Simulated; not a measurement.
# Local environments in random zinc-blende (Al, Ga, In)P solid solution (64 atoms)

The cell holds 64 atoms: 11 Ga, 32 P, 10 Al and 11 In. Cell: a = 11.188 Å, b = 11.188 Å, c = 11.188 Å, α = 90.0°, β = 90.0°, γ = 90.0°. It derives from AlP and InP and GaP. Zinc-blende lattice (a = 5.594 Å, the mean of the end members), 2 x 2 x 2 cells, metal sites filled at random with 10 Al, 11 Ga, 11 In; not relaxed, displaced by a Gaussian of 0.02 Å.

Computed with an electronic-structure code: Kohn-Sham DFT, PBE, PAW (set soft_2), plane waves; cutoff 420 eV, Γ point, fixed occupations. Geometry: the geometry as built.

The whole cell was solved; only parts of it are printed.

A closer look about P46, which bears the longest force: 46 atoms, nearest first, numbered in the order of the input, with positions taken from that point.

| atom | x | y | z | distance (Å) | bonds | Löwdin charge (e) | Fx | Fy | Fz (eV/Å) |
| --- | --- | --- | --- | --- | --- | --- | --- | --- | --- |
| P46 | 0.00 | 0.00 | 0.00 | 0.00 | 4 | -0.18 | 1.41 | -1.17 | -1.06 |
| In39 | -1.38 | 1.34 | 1.42 | 2.39 | 4 | 0.32 | -0.12 | 0.23 | 0.14 |
| Ga45 | -1.36 | -1.41 | -1.40 | 2.41 | 4 | 0.09 | -0.21 | -0.02 | 0.13 |
| Al11 | 1.40 | 1.40 | -1.41 | 2.43 | 4 | 0.42 | 0.45 | -0.51 | 0.16 |
| Ga1 | 1.45 | -1.43 | 1.39 | 2.46 | 4 | 0.09 | -0.34 | -0.12 | 0.10 |
| P48 | 0.04 | 2.72 | -2.79 | 3.89 | 4 | -0.23 | -0.13 | -1.25 | -0.19 |
| P44 | -2.77 | 2.75 | 0.02 | 3.90 | 4 | -0.24 | -1.96 | 0.18 | -0.21 |
| P42 | -2.76 | -0.03 | -2.80 | 3.93 | 4 | -0.03 | -0.27 | 0.03 | 0.30 |
| P34 | -2.79 | -0.04 | 2.79 | 3.95 | 4 | -0.23 | -0.01 | -1.79 | 0.22 |
| P64 | 0.00 | -2.79 | -2.80 | 3.95 | 4 | -0.15 | -1.76 | -0.62 | 0.27 |
| P12 | 2.83 | 2.76 | 0.00 | 3.95 | 4 | -0.23 | -0.49 | 0.18 | -1.85 |
| P60 | -2.78 | -2.83 | -0.03 | 3.97 | 4 | -0.12 | 0.04 | 0.05 | 0.11 |
| P40 | -0.02 | 2.80 | 2.82 | 3.97 | 4 | -0.31 | 0.20 | -0.50 | 1.78 |
| P2 | 2.81 | -0.05 | 2.80 | 3.97 | 4 | -0.25 | -0.62 | -0.63 | 0.92 |
| P10 | 2.82 | -0.02 | -2.81 | 3.98 | 4 | -0.29 | -1.37 | 0.64 | 1.17 |
| P28 | 2.80 | -2.84 | 0.03 | 3.99 | 4 | -0.23 | 0.27 | 0.02 | 1.34 |
| P56 | 0.02 | -2.84 | 2.83 | 4.01 | 4 | -0.21 | -0.18 | 0.45 | -0.32 |
| Ga47 | -1.37 | 1.34 | -4.15 | 4.57 | 4 | 0.09 | -0.16 | 0.25 | -0.39 |
| In61 | -1.37 | 4.15 | -1.41 | 4.59 | 4 | 0.31 | -0.03 | 0.06 | 0.30 |
| Ga33 | -4.15 | -1.43 | 1.41 | 4.61 | 4 | 0.10 | -0.25 | -0.03 | -0.21 |
| In17 | 1.41 | 4.16 | 1.43 | 4.62 | 4 | 0.32 | 0.24 | 0.17 | -0.14 |
| Al3 | 1.40 | 1.36 | 4.19 | 4.62 | 4 | 0.41 | -0.15 | -0.02 | 0.06 |
| Al37 | -1.39 | -1.40 | 4.20 | 4.64 | 4 | 0.41 | -0.01 | -0.31 | -0.03 |
| In9 | 1.39 | -1.45 | -4.20 | 4.65 | 4 | 0.31 | 0.39 | 0.38 | -0.04 |
| Ga43 | -4.21 | 1.40 | -1.42 | 4.66 | 4 | 0.09 | 0.51 | -0.22 | 0.27 |
| In7 | 4.23 | 1.38 | 1.38 | 4.66 | 4 | 0.32 | -0.04 | -0.46 | 0.18 |
| Ga55 | -1.38 | -4.23 | 1.39 | 4.66 | 4 | 0.09 | -0.12 | 0.12 | 0.17 |
| In13 | 4.23 | -1.45 | -1.43 | 4.69 | 4 | 0.31 | -0.28 | -0.07 | 0.32 |
| In27 | 1.40 | -4.25 | -1.42 | 4.70 | 4 | 0.32 | -0.30 | 0.49 | 0.53 |
| P14 | -5.57 | -0.02 | -0.05 | 5.57 | 4 | -0.16 | 1.77 | -0.25 | 0.39 |
| P38 | -0.01 | -0.03 | -5.57 | 5.57 | 4 | -0.25 | -0.80 | 1.05 | -1.27 |
| P62 | 0.00 | 5.57 | 0.04 | 5.57 | 4 | -0.21 | -0.85 | 0.67 | 0.46 |
| P62 | 0.00 | -5.62 | 0.04 | 5.62 | 4 | -0.21 | -0.85 | 0.67 | 0.46 |
| P38 | -0.01 | -0.03 | 5.62 | 5.62 | 4 | -0.25 | -0.80 | 1.05 | -1.27 |
| P14 | 5.62 | -0.02 | -0.05 | 5.62 | 4 | -0.16 | 1.77 | -0.25 | 0.39 |
| Ga41 | -4.16 | -1.44 | -4.14 | 6.05 | 4 | 0.09 | 0.04 | -0.23 | -0.59 |
| Al49 | -4.17 | 4.15 | 1.40 | 6.05 | 4 | 0.41 | -0.18 | 0.09 | 0.01 |
| Al53 | -1.38 | 4.14 | 4.21 | 6.06 | 4 | 0.42 | -0.35 | 0.48 | -0.01 |
| In15 | 4.20 | 1.37 | -4.17 | 6.07 | 4 | 0.32 | 0.01 | -0.09 | -0.91 |
| Ga29 | 4.19 | 4.16 | -1.40 | 6.07 | 4 | 0.09 | 0.19 | -0.02 | 0.06 |
| In25 | 1.39 | 4.17 | -4.22 | 6.09 | 4 | 0.32 | 0.02 | 0.05 | 0.23 |
| In35 | -4.19 | 1.35 | 4.21 | 6.09 | 4 | 0.32 | -0.08 | 0.08 | -0.28 |
| Al19 | 1.38 | -4.22 | 4.18 | 6.10 | 4 | 0.42 | 0.56 | 0.04 | 0.00 |
| Al59 | -4.19 | -4.23 | -1.40 | 6.11 | 4 | 0.41 | 0.06 | -0.09 | -0.14 |
| Ga63 | -1.37 | -4.25 | -4.19 | 6.12 | 4 | 0.09 | -0.13 | 0.27 | -0.26 |
| Al5 | 4.22 | -1.49 | 4.22 | 6.15 | 4 | 0.42 | -0.13 | 0.29 | -0.07 |

The column of bonds counts only the pairs P-Ga within 2.88 Å, P-In within 2.91 Å, P-Al within 2.88 Å; other neighbours, such as metal atoms beside each other in a compound, aren't counted, and periodic images can show an atom twice.

Local excerpt of 46 atoms (numbers count through the whole input) about P42, whose charge lies farthest from its element's mean; x, y, z are measured from there.

| atom | x | y | z | distance (Å) | bonds | Löwdin charge (e) | Fx | Fy | Fz (eV/Å) |
| --- | --- | --- | --- | --- | --- | --- | --- | --- | --- |
| P42 | 0.00 | 0.00 | 0.00 | 0.00 | 4 | -0.03 | -0.27 | 0.03 | 0.30 |
| Ga47 | 1.39 | 1.36 | -1.35 | 2.37 | 4 | 0.09 | -0.16 | 0.25 | -0.39 |
| Ga41 | -1.40 | -1.41 | -1.34 | 2.40 | 4 | 0.09 | 0.04 | -0.23 | -0.59 |
| Ga45 | 1.40 | -1.38 | 1.40 | 2.42 | 4 | 0.09 | -0.21 | -0.02 | 0.13 |
| Ga43 | -1.45 | 1.42 | 1.38 | 2.46 | 4 | 0.09 | 0.51 | -0.22 | 0.27 |
| P38 | 2.76 | 0.00 | -2.77 | 3.91 | 4 | -0.25 | -0.80 | 1.05 | -1.27 |
| P64 | 2.76 | -2.76 | 0.00 | 3.91 | 4 | -0.15 | -1.76 | -0.62 | 0.27 |
| P48 | 2.80 | 2.75 | 0.01 | 3.92 | 4 | -0.23 | -0.13 | -1.25 | -0.19 |
| P14 | -2.80 | 0.01 | 2.75 | 3.93 | 4 | -0.16 | 1.77 | -0.25 | 0.39 |
| P46 | 2.76 | 0.03 | 2.80 | 3.93 | 4 | -0.18 | 1.41 | -1.17 | -1.06 |
| P60 | -0.02 | -2.80 | 2.77 | 3.94 | 4 | -0.12 | 0.04 | 0.05 | 0.11 |
| P16 | -2.82 | 2.76 | 0.02 | 3.95 | 4 | -0.09 | 0.92 | 1.54 | 0.70 |
| P36 | -0.05 | 2.79 | -2.79 | 3.95 | 4 | -0.18 | 1.36 | 0.71 | 1.01 |
| P44 | -0.01 | 2.77 | 2.82 | 3.95 | 4 | -0.24 | -1.96 | 0.18 | -0.21 |
| P6 | -2.81 | -0.04 | -2.81 | 3.98 | 4 | -0.24 | -0.35 | -1.59 | 0.53 |
| P52 | -0.01 | -2.83 | -2.83 | 4.00 | 4 | -0.12 | -0.03 | 0.28 | 0.39 |
| P32 | -2.82 | -2.84 | -0.02 | 4.00 | 4 | -0.25 | 1.00 | -0.81 | -0.70 |
| In9 | 4.15 | -1.42 | -1.40 | 4.60 | 4 | 0.31 | 0.39 | 0.38 | -0.04 |
| In61 | 1.39 | 4.17 | 1.39 | 4.61 | 4 | 0.31 | -0.03 | 0.06 | 0.30 |
| Al11 | 4.16 | 1.43 | 1.39 | 4.61 | 4 | 0.42 | 0.45 | -0.51 | 0.16 |
| Al37 | 1.37 | -1.37 | -4.19 | 4.62 | 4 | 0.41 | -0.01 | -0.31 | -0.03 |
| Ga57 | -1.40 | 4.17 | -1.40 | 4.62 | 4 | 0.09 | -0.14 | 0.27 | 0.29 |
| In35 | -1.43 | 1.37 | -4.18 | 4.62 | 4 | 0.32 | -0.08 | 0.08 | -0.28 |
| In13 | -4.20 | -1.42 | 1.37 | 4.64 | 4 | 0.31 | -0.28 | -0.07 | 0.32 |
| In39 | 1.38 | 1.37 | 4.22 | 4.64 | 4 | 0.32 | -0.12 | 0.23 | 0.14 |
| Ga33 | -1.39 | -1.40 | 4.21 | 4.65 | 4 | 0.10 | -0.25 | -0.03 | -0.21 |
| Al59 | -1.43 | -4.20 | 1.40 | 4.65 | 4 | 0.41 | 0.06 | -0.09 | -0.14 |
| Ga63 | 1.39 | -4.22 | -1.39 | 4.65 | 4 | 0.09 | -0.13 | 0.27 | -0.26 |
| In15 | -4.23 | 1.40 | -1.37 | 4.66 | 4 | 0.32 | 0.01 | -0.09 | -0.91 |
| P10 | 5.58 | 0.00 | -0.01 | 5.58 | 4 | -0.29 | -1.37 | 0.64 | 1.17 |
| P58 | 0.01 | -5.59 | 0.01 | 5.59 | 4 | -0.17 | -1.10 | 0.76 | -0.86 |
| P34 | -0.02 | -0.01 | 5.59 | 5.59 | 4 | -0.23 | -0.01 | -1.79 | 0.22 |
| P34 | -0.02 | -0.01 | -5.59 | 5.59 | 4 | -0.23 | -0.01 | -1.79 | 0.22 |
| P58 | 0.01 | 5.60 | 0.01 | 5.60 | 4 | -0.17 | -1.10 | 0.76 | -0.86 |
| P10 | -5.61 | 0.00 | -0.01 | 5.61 | 4 | -0.29 | -1.37 | 0.64 | 1.17 |
| Al53 | 1.38 | 4.17 | -4.18 | 6.06 | 4 | 0.42 | -0.35 | 0.48 | -0.01 |
| In25 | 4.16 | 4.19 | -1.42 | 6.07 | 4 | 0.32 | 0.02 | 0.05 | 0.23 |
| Al3 | 4.17 | 1.39 | -4.20 | 6.08 | 4 | 0.41 | -0.15 | -0.02 | 0.06 |
| In7 | -4.19 | 1.40 | 4.18 | 6.08 | 4 | 0.32 | -0.04 | -0.46 | 0.18 |
| Al49 | -1.41 | 4.18 | 4.20 | 6.09 | 4 | 0.41 | -0.18 | 0.09 | 0.01 |
| Ga55 | 1.38 | -4.20 | 4.19 | 6.09 | 4 | 0.09 | -0.12 | 0.12 | 0.17 |
| In27 | 4.17 | -4.22 | 1.38 | 6.09 | 4 | 0.32 | -0.30 | 0.49 | 0.53 |
| Ga51 | -1.44 | -4.20 | -4.17 | 6.10 | 4 | 0.08 | 0.15 | -0.10 | 0.00 |
| Al5 | -4.21 | -1.46 | -4.17 | 6.10 | 4 | 0.42 | -0.13 | 0.29 | -0.07 |
| Ga1 | 4.21 | -1.40 | 4.19 | 6.10 | 4 | 0.09 | -0.34 | -0.12 | 0.10 |
| Ga29 | -4.23 | 4.19 | 1.40 | 6.12 | 4 | 0.09 | 0.19 | -0.02 | 0.06 |

The column of bonds counts only the pairs P-Ga within 2.88 Å, P-In within 2.91 Å, P-Al within 2.88 Å; other neighbours, such as metal atoms beside each other in a compound, aren't counted, and periodic images can show an atom twice.

Local excerpt of 22 atoms (numbers count through the whole input) about Al37, picked at random; x, y, z are measured from there.

| atom | x | y | z | distance (Å) | bonds | Löwdin charge (e) | Fx | Fy | Fz (eV/Å) |
| --- | --- | --- | --- | --- | --- | --- | --- | --- | --- |
| Al37 | 0.00 | 0.00 | 0.00 | 0.00 | 4 | 0.41 | -0.01 | -0.31 | -0.03 |
| P34 | -1.39 | 1.37 | -1.41 | 2.41 | 4 | -0.23 | -0.01 | -1.79 | 0.22 |
| P38 | 1.39 | 1.37 | 1.42 | 2.41 | 4 | -0.25 | -0.80 | 1.05 | -1.27 |
| P52 | -1.38 | -1.45 | 1.36 | 2.42 | 4 | -0.12 | -0.03 | 0.28 | 0.39 |
| P56 | 1.41 | -1.44 | -1.37 | 2.44 | 4 | -0.21 | -0.18 | 0.45 | -0.32 |
| In39 | 0.01 | 2.75 | -2.79 | 3.91 | 4 | 0.32 | -0.12 | 0.23 | 0.14 |
| Ga33 | -2.76 | -0.03 | -2.79 | 3.92 | 4 | 0.10 | -0.25 | -0.03 | -0.21 |
| In35 | -2.80 | 2.75 | 0.01 | 3.93 | 4 | 0.32 | -0.08 | 0.08 | -0.28 |
| Al3 | 2.80 | 2.76 | -0.01 | 3.93 | 4 | 0.41 | -0.15 | -0.02 | 0.06 |
| In9 | 2.78 | -0.04 | 2.79 | 3.94 | 4 | 0.31 | 0.39 | 0.38 | -0.04 |
| Ga47 | 0.02 | 2.74 | 2.84 | 3.94 | 4 | 0.09 | -0.16 | 0.25 | -0.39 |
| Al19 | 2.77 | -2.82 | -0.03 | 3.95 | 4 | 0.42 | 0.56 | 0.04 | 0.00 |
| Ga41 | -2.77 | -0.03 | 2.84 | 3.97 | 4 | 0.09 | 0.04 | -0.23 | -0.59 |
| Ga55 | 0.01 | -2.82 | -2.81 | 3.98 | 4 | 0.09 | -0.12 | 0.12 | 0.17 |
| Ga51 | -2.81 | -2.83 | 0.01 | 3.99 | 4 | 0.08 | 0.15 | -0.10 | 0.00 |
| Ga63 | 0.02 | -2.84 | 2.80 | 3.99 | 4 | 0.09 | -0.13 | 0.27 | -0.26 |
| Ga1 | 2.84 | -0.02 | -2.81 | 3.99 | 4 | 0.09 | -0.34 | -0.12 | 0.10 |
| P6 | -4.18 | 1.33 | 1.38 | 4.60 | 4 | -0.24 | -0.35 | -1.59 | 0.53 |
| P42 | -1.37 | 1.37 | 4.19 | 4.62 | 4 | -0.03 | -0.27 | 0.03 | 0.30 |
| P36 | -1.42 | 4.17 | 1.40 | 4.62 | 4 | -0.18 | 1.36 | 0.71 | 1.01 |
| P64 | 1.39 | -1.39 | 4.19 | 4.63 | 4 | -0.15 | -1.76 | -0.62 | 0.27 |
| P40 | 1.37 | 4.20 | -1.38 | 4.63 | 4 | -0.31 | 0.20 | -0.50 | 1.78 |

The column of bonds counts only the pairs P-Ga within 2.88 Å, P-In within 2.91 Å, P-Al within 2.88 Å; other neighbours, such as metal atoms beside each other in a compound, aren't counted, and periodic images can show an atom twice.

Length of the force by element:

| element | coordination | atoms | mean length of the force (eV/Å) | spread | least | most |
| --- | --- | --- | --- | --- | --- | --- |
| Al | all | 10 | 0.375 | 0.176 | 0.163 | 0.699 |
| Ga | all | 11 | 0.376 | 0.151 | 0.182 | 0.638 |
| In | all | 11 | 0.479 | 0.209 | 0.235 | 0.915 |
| P | all | 32 | 1.41 | 0.593 | 0.126 | 2.12 |

Löwdin charges by element (they lack the spilled electrons, 0.025 e an atom on average):

| element | coordination | atoms | mean charge (e) | spread | least | most |
| --- | --- | --- | --- | --- | --- | --- |
| Al | all | 10 | 0.414 | 0.003 | 0.408 | 0.417 |
| Ga | all | 11 | 0.0899 | 0.0035 | 0.0841 | 0.0977 |
| In | all | 11 | 0.316 | 0.0023 | 0.312 | 0.319 |
| P | all | 32 | -0.218 | 0.0677 | -0.337 | -0.0326 |

Only the Γ point is sampled, in a cell whose shortest periodic width is 11 Å. The Löwdin charges lack the electrons that the projection spills, 0.025 e an atom on average.

The run (SCF and DOS, PBE, Al10In11Ga11P32, 64 atoms, k-mesh 1×1×1, cutoff 420 eV) took 21 s on 4 threads of Arm Neoverse V1, shared host.

[Hosts, paths, dates, database ids (printed as entryN), source tags and the programs' standing remarks are cut or masked in the printed files.]
